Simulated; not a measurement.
# BaZrO3 (001), ZrO2 faces on Ag(100): work function and capacitance

Aim: how a film of BaZrO3 (001), ZrO2 faces changes the work function of Ag(100), and how thick it looks to a field.

Main program and level: unnamed code; plane-wave DFT, LDA, built-in PAW.

This is a report of a sequence of runs, with most program output left out.

## (1) The starting structure

The cell holds 8 atoms: 8 Ag. Its edges and angles: a = 4.190 Å, b = 4.190 Å, c = 24.018 Å, α = 90.0°, β = 90.0°, γ = 90.0°. Vacuum lies along c.

## (2) The bare metal

The metal alone, strained to the film's lattice, gives the work function from which the change is counted. The dipole correction removes the false field that a one-sided slab makes across the periodic vacuum, so each face gets a flat vacuum level of its own.

Contents of input.yaml:

```yaml
crystal:
  lattice:
    - [4.19, 0.0, 0.0]
    - [0.0, 4.19, 0.0]
    - [0.0, 0.0, 24.0175816964]
  atoms:
    - { symbol: Ag, position: [0.0, 0.5, 0.3747254871] }
    - { symbol: Ag, position: [0.5, 0.0, 0.3747254871] }
    - { symbol: Ag, position: [0.0, 0.0, 0.458241829] }
    - { symbol: Ag, position: [0.5, 0.5, 0.458241829] }
    - { symbol: Ag, position: [0.0, 0.5, 0.541758171] }
    - { symbol: Ag, position: [0.5, 0.0, 0.541758171] }
    - { symbol: Ag, position: [0.0, 0.0, 0.6252745129] }
    - { symbol: Ag, position: [0.5, 0.5, 0.6252745129] }
kpoints:
  mp_grid: { grid: [8, 8, 1] }
hamiltonian:
  xc: lda
scf:
  occupations: { method: fermi_dirac, width: 0.1 }
  convergence: { dr2_threshold: 1.0e-09 }
efield:
  axis: 3
  dipole_correction: true
  ramp_position: 0.97
  ramp_width: 0.06
relax:
  f_tol: 0.01
  max_steps: 90
  constraints: [{ sites: [0, 1, 2, 3] }]
output:
  write_potential: true
  write_density: true
  volumetric_format: npy
```

Launch:

```console
$ dft run input.yaml --threads 4 --pin off --max-ram 12288MiB --backend cpu --events-out ev --progress --plain --runs-dir out
```

The job ended after 74 s (4 threads of Arm Neoverse V1, shared host; peak memory 1.1 GiB; 4.9 min of CPU time).

Step by step:

| step | energy less that of the first step (eV) | largest force component (eV/Å) |
| --- | --- | --- |
| 1 | 0.0000 | 0.6739 |
| 2 | -0.1827 | 0.2533 |
| 3 | -0.2284 | 0.0702 |
| 4 | -0.2327 | 0.0116 |
| 5 | -0.2327 | 0.0009 |

The run keeps the 16 symmetry operations that it works with, so distortions that break them were not tested.

The atoms that moved most (Å):

| atom | dx | dy | dz | length |
| --- | --- | --- | --- | --- |
| Ag7 | 0.000 | 0.000 | -0.349 | 0.349 |
| Ag8 | 0.000 | 0.000 | -0.349 | 0.349 |
| Ag5 | 0.000 | 0.000 | -0.146 | 0.146 |
| Ag6 | 0.000 | 0.000 | -0.146 | 0.146 |

This step gave:

| Quantity | Value |
| --- | --- |
| energy at zero smearing | -59662.0896 eV |
| work function, upper face | 4.607 eV |
| work function, lower face | 4.634 eV |
| dipole along the normal | 0.002542 e·Å |
| step between the vacuum levels | -0.02621 eV |

Running mean over 2.006 and then 4.19 Å of the planar mean; the ramp of the sawtooth is left out. Electron's electrostatic potential energy less the Fermi level against z:

| z (Å) | electron's electrostatic potential energy less the Fermi level (eV) |
| --- | --- |
| 3 | 4.63 |
| 4 | 4.63 |
| 5 | 4.57 |
| 6 | 3.89 |
| 7 | 1.91 |
| 8 | -0.455 |
| 9 | -2.84 |
| 10 | -4.96 |
| 11 | -5.76 |
| 12 | -6.11 |
| 13 | -6.13 |
| 14 | -4.93 |
| 15 | -2.55 |
| 16 | 0.0980 |
| 17 | 2.61 |
| 18 | 4.24 |
| 19 | 4.58 |
| 20 | 4.61 |
| 21 | 4.61 |

The relaxation took 5 steps and lowered the energy by 0.23 eV; the largest force on the free atoms ends at 9.2e-4 eV/Å.

The work function of the upper face is 4.61 eV.

## (3) Film on the metal, relaxed, 16 atoms, units 1

System of this step: 1 unit of BaZrO3 (001), ZrO2 faces on Ag(100). The cell holds 16 atoms: 8 Ag, 2 Zr, 5 O and 1 Ba. Cell: a = 4.190 Å, b = 4.190 Å, c = 30.423 Å, α = 90.0°, β = 90.0°, γ = 90.0°. Regions: metal, 8 atoms (8 Ag); film, 8 atoms (2 Zr, 5 O and 1 Ba). Vacuum lies along c.

The structure is relaxed first, because levels and dipoles at a surface follow the positions of the outer atoms.

input.yaml, the sections that differ from step 2:

```yaml
crystal:
  lattice:
    - [4.19, 0.0, 0.0]
    - [0.0, 4.19, 0.0]
    - [0.0, 0.0, 30.4230816964]
  atoms:
    - { symbol: Ag, position: [0.0, 0.5, 0.2958280193] }
    - { symbol: Ag, position: [0.5, 0.0, 0.2958280193] }
    - { symbol: Ag, position: [0.0, 0.0, 0.3617602147] }
    - { symbol: Ag, position: [0.5, 0.5, 0.3617602147] }
    - { symbol: Ag, position: [0.0, 0.5, 0.42769241] }
    - { symbol: Ag, position: [0.5, 0.0, 0.42769241] }
    - { symbol: Ag, position: [0.0, 0.0, 0.4936246054] }
    - { symbol: Ag, position: [0.5, 0.5, 0.4936246054] }
    - { symbol: Zr, position: [0.5, 0.0, 0.5664476028] }
    - { symbol: O, position: [0.0, 0.0, 0.5664476028] }
    - { symbol: O, position: [0.5, 0.5, 0.5664476028] }
    - { symbol: Ba, position: [0.0, 0.5, 0.6353097917] }
    - { symbol: O, position: [0.5, 0.0, 0.6353097917] }
    - { symbol: Zr, position: [0.5, 0.0, 0.7041719807] }
    - { symbol: O, position: [0.0, 0.0, 0.7041719807] }
    - { symbol: O, position: [0.5, 0.5, 0.7041719807] }
# kpoints, hamiltonian, scf, efield, relax, output: as in step 2
```

Wall time 5.2 min (4 threads); peak memory 2.1 GiB; 21 min of CPU time.

The steps of the relaxation:

| step | energy less that of the first step (eV) | largest force component (eV/Å) |
| --- | --- | --- |
| 1 | 0.0000 | 1.8075 |
| 2 | -0.3049 | 1.1688 |
| 3 | -0.4321 | 1.5715 |
| 4 | -0.5018 | 0.3642 |
| 5 | -0.5059 | 0.0528 |
| 6 | -0.5058 | 0.0985 |
| 7 | -0.5061 | 0.0069 |

Relaxation step 6 was tried and not accepted.

The run keeps the 8 symmetry operations that it works with, so distortions that break them were not tested.

The atoms that moved most (Å):

| atom | dx | dy | dz | length |
| --- | --- | --- | --- | --- |
| Zr14 | 0.000 | 0.000 | -0.459 | 0.459 |
| O15 | 0.000 | 0.000 | -0.455 | 0.455 |
| O16 | 0.000 | 0.000 | -0.455 | 0.455 |
| O13 | 0.000 | 0.000 | -0.321 | 0.321 |
| Ag7 | 0.000 | 0.000 | -0.300 | 0.300 |
| Ag8 | 0.000 | 0.000 | -0.300 | 0.300 |
| Ba12 | 0.000 | 0.000 | -0.266 | 0.266 |
| Zr9 | 0.000 | 0.000 | -0.243 | 0.243 |

Final coordinates:

```cif
data_structure
_symmetry_space_group_name_H-M 'P 1'
_symmetry_Int_Tables_number 1
_cell_length_a 4.1900
_cell_length_b 4.1900
_cell_length_c 30.4231
_cell_angle_alpha 90.000
_cell_angle_beta 90.000
_cell_angle_gamma 90.000
_cell_volume 534.11
loop_
_atom_site_label
_atom_site_type_symbol
_atom_site_fract_x
_atom_site_fract_y
_atom_site_fract_z
_atom_site_occupancy
Ag1 Ag 0.00000 0.50000 0.29583 1
Ag2 Ag 0.50000 0.00000 0.29583 1
Ag3 Ag 0.00000 0.00000 0.36176 1
Ag4 Ag 0.50000 0.50000 0.36176 1
Ag5 Ag 0.00000 0.50000 0.42280 1
Ag6 Ag 0.50000 0.00000 0.42392 1
Ag7 Ag 0.00000 0.00000 0.48376 1
Ag8 Ag 0.50000 0.50000 0.48376 1
Zr9 Zr 0.50000 0.00000 0.55845 1
O10 O 0.00000 0.00000 0.56161 1
O11 O 0.50000 0.50000 0.56161 1
Ba12 Ba 0.00000 0.50000 0.62657 1
O13 O 0.50000 0.00000 0.62477 1
Zr14 Zr 0.50000 0.00000 0.68907 1
O15 O 0.00000 0.00000 0.68920 1
O16 O 0.50000 0.50000 0.68920 1
```

Numbers from this step:

* energy at zero smearing: -76386.0570 eV
* work function, upper face: 3.316 eV
* work function, lower face: 4.742 eV
* dipole along the normal: 0.1384 e·Å
* step between the vacuum levels: -1.426 eV

Running mean over 2.006 and then 4.19 Å of the planar mean; the ramp of the sawtooth is left out. Table of electron's electrostatic potential energy less the Fermi level by z:

| z (Å) | electron's electrostatic potential energy less the Fermi level (eV) |
| --- | --- |
| 4 | 4.74 |
| 5 | 4.68 |
| 6 | 3.99 |
| 7 | 1.99 |
| 8 | -0.395 |
| 9 | -2.79 |
| 10 | -4.93 |
| 11 | -5.70 |
| 12 | -6.01 |
| 13 | -6.13 |
| 14 | -5.75 |
| 15 | -5.78 |
| 16 | -5.99 |
| 17 | -6.00 |
| 18 | -6.52 |
| 19 | -6.91 |
| 20 | -6.20 |
| 21 | -4.22 |
| 22 | -1.89 |
| 23 | 0.702 |
| 24 | 2.75 |
| 25 | 3.28 |
| 26 | 3.31 |
| 27 | 3.32 |

The relaxation took 7 steps and lowered the energy by 0.51 eV; the largest force on the free atoms ends at 0.0069 eV/Å.

The work function is now 3.32 eV, -1.29 eV from the bare metal.

## (4) Single point, 16 atoms, units 1, field 0.1 V/Å

A sawtooth potential applies the field, turning back in the middle of the vacuum. With the dipole correction the typed value is the field outside the slab. The induced dipole is small, so the SCF threshold is tight.

Contents of input.yaml:

```yaml
crystal:
  lattice:
    - [4.19, 0.0, 0.0]
    - [0.0, 4.19, 0.0]
    - [0.0, 0.0, 30.4230816964]
  atoms:
    - { symbol: Ag, position: [0.0, 0.5, 0.2958280193] }
    - { symbol: Ag, position: [0.5, 0.0, 0.2958280193] }
    - { symbol: Ag, position: [0.0, 0.0, 0.3617602147] }
    - { symbol: Ag, position: [0.5, 0.5, 0.3617602147] }
    - { symbol: Ag, position: [0.0, 0.5, 0.4228025389] }
    - { symbol: Ag, position: [0.5, 0.0, 0.4239189898] }
    - { symbol: Ag, position: [0.0, 0.0, 0.4837587283] }
    - { symbol: Ag, position: [0.5, 0.5, 0.4837587283] }
    - { symbol: Zr, position: [0.5, 0.0, 0.5584541911] }
    - { symbol: O, position: [0.0, 0.0, 0.5616074312] }
    - { symbol: O, position: [0.5, 0.5, 0.5616074312] }
    - { symbol: Ba, position: [0.0, 0.5, 0.626566901] }
    - { symbol: O, position: [0.5, 0.0, 0.6247664443] }
    - { symbol: Zr, position: [0.5, 0.0, 0.6890683286] }
    - { symbol: O, position: [0.0, 0.0, 0.6892002283] }
    - { symbol: O, position: [0.5, 0.5, 0.6892002283] }
kpoints:
  mp_grid: { grid: [8, 8, 1] }
hamiltonian:
  xc: lda
scf:
  occupations: { method: fermi_dirac, width: 0.1 }
  convergence: { dr2_threshold: 1.0e-10 }
efield:
  axis: 3
  dipole_correction: true
  ramp_position: 0.9668
  ramp_width: 0.0611
  amplitude: 0.1
output:
  write_potential: true
  write_density: true
  volumetric_format: npy
```

The job ended after 83 s (4 threads; peak memory 2.2 GiB).

This step gave:

```yaml
energy_at_zero_smearing: -76386.0775 eV
dipole_along_the_normal: 0.2706 e·Å
```

The dipole is 0.271 e·Å.

## (5) Atoms held, 16 atoms, units 1, field -0.1 V/Å

Edit input.yaml of step 4 so:

```diff
@@ -34,3 +34,3 @@
   ramp_width: 0.0611
-  amplitude: 0.1
+  amplitude: -0.1
 output:
```

The job ended after 84 s (4 threads; peak memory 2.2 GiB).

This step gave:

* energy at zero smearing: -76386.0497 eV
* dipole along the normal: 0.006090 e·Å

The dipole is 0.00609 e·Å.

## (6) Response with the atoms held

This step: plane-wave DFT, LDA, built-in PAW; a film on a metal in a field, atoms held.

The two fields give this film's response with the atoms held: the electronic part.

This step gave:

```yaml
equivalent_conductor_thickness_p_eps_0ae: 13.63 Å
distance_between_the_outer_atoms: 11.97 Å
vacuum_equivalent_thickness: -0.1537 Å
film_thickness: 6.250 Å
```

Local field over the applied field, running mean. From the potentials at -0.1 and 0.1 V/Å; running mean over 2.006 and then 4.19 Å. The local field over applied field by z:

| z (Å) | local field over applied field |
| --- | --- |
| 5 | 0.953 |
| 6 | 0.828 |
| 7 | 0.616 |
| 8 | 0.382 |
| 9 | 0.174 |
| 10 | 0.0423 |
| 11 | 0.00670 |
| 12 | 0.00846 |
| 13 | 0.0141 |
| 14 | 0.0400 |
| 15 | 0.0738 |
| 16 | 0.111 |
| 17 | 0.149 |
| 18 | 0.165 |
| 19 | 0.169 |
| 20 | 0.212 |
| 21 | 0.338 |
| 22 | 0.520 |
| 23 | 0.717 |
| 24 | 0.887 |
| 25 | 0.974 |

The induced electron density oscillates, so the rows of the table below give means over windows of 1 Å about each position, cut where the curve ends. Its maxima inside the range that stand out by 2 % of the span (Å: e/Å³ per V/Å): 7.9: 0.00382, 11.0: 2.1e-4, 14.4: 3.2e-4, 14.9: -4.4e-4, 16.3: 0.00140, 17.2: 6.5e-4, 18.5: 9.9e-4, 20.4: 0.00143, 21.3: -6.4e-5. Its minima: 9.7: -5.1e-4, 12.0: -1.9e-4, 14.8: -6.8e-4, 15.5: -0.00183, 16.8: -3.5e-4, 17.6: -0.00172, 19.7: -7.6e-4, 20.8: -8.6e-4, 22.0: -0.00360.

Electrons, planar mean, per unit field. The induced electron density by z; means over each step:

| z (Å) | induced electron density (e/Å³ per V/Å) |
| --- | --- |
| 5 | 6.0e-5 |
| 6 | 4.1e-4 |
| 7 | 0.00187 |
| 8 | 0.00311 |
| 9 | 2.0e-4 |
| 10 | -2.6e-4 |
| 11 | 1.3e-4 |
| 12 | -1.1e-4 |
| 13 | 4.4e-5 |
| 14 | 1.5e-4 |
| 15 | -8.5e-4 |
| 16 | 1.2e-5 |
| 17 | 9.1e-6 |
| 18 | -2.6e-4 |
| 19 | 1.1e-4 |
| 20 | 1.5e-4 |
| 21 | -3.2e-4 |
| 22 | -0.00305 |
| 23 | -0.00120 |
| 24 | -2.0e-4 |
| 25 | -2.3e-5 |

By hand: between -0.1 and 0.1 V/Å the dipole changes by 0.2645 e·Å, a slope of 1.323 e·Å²/V. A perfect conductor of thickness t has p = ε₀AEt, so t = 180.95 × 1.323 / 17.556 = 13.63 Å (e/ε₀ = 180.95 V·Å, A in Å²).

From the metal's top layer to the film's top atom it is 6.3 Å, gap included. Seen from far outside, the potential is that of a bare conductor whose surface lies 0.15 Å over the top atom: the vacuum-equivalent thickness, -0.15 Å.

(Part 1 of 3 ends here.)

[Logs are printed without paths, hosts, clocks, repeated set-up lines and the standing remarks that a program may print on its own settings, such as how far it seeks lower states.]

[Hosts, paths, dates, database ids (printed as entryN), source tags and the programs' standing remarks are cut or masked in the printed files.]

[Maps of the electrostatic potential energy from the program leave out the sawtooth potential of an applied field or a dipole correction, so their vacuum need not be flat; planar profiles and work functions include it.]
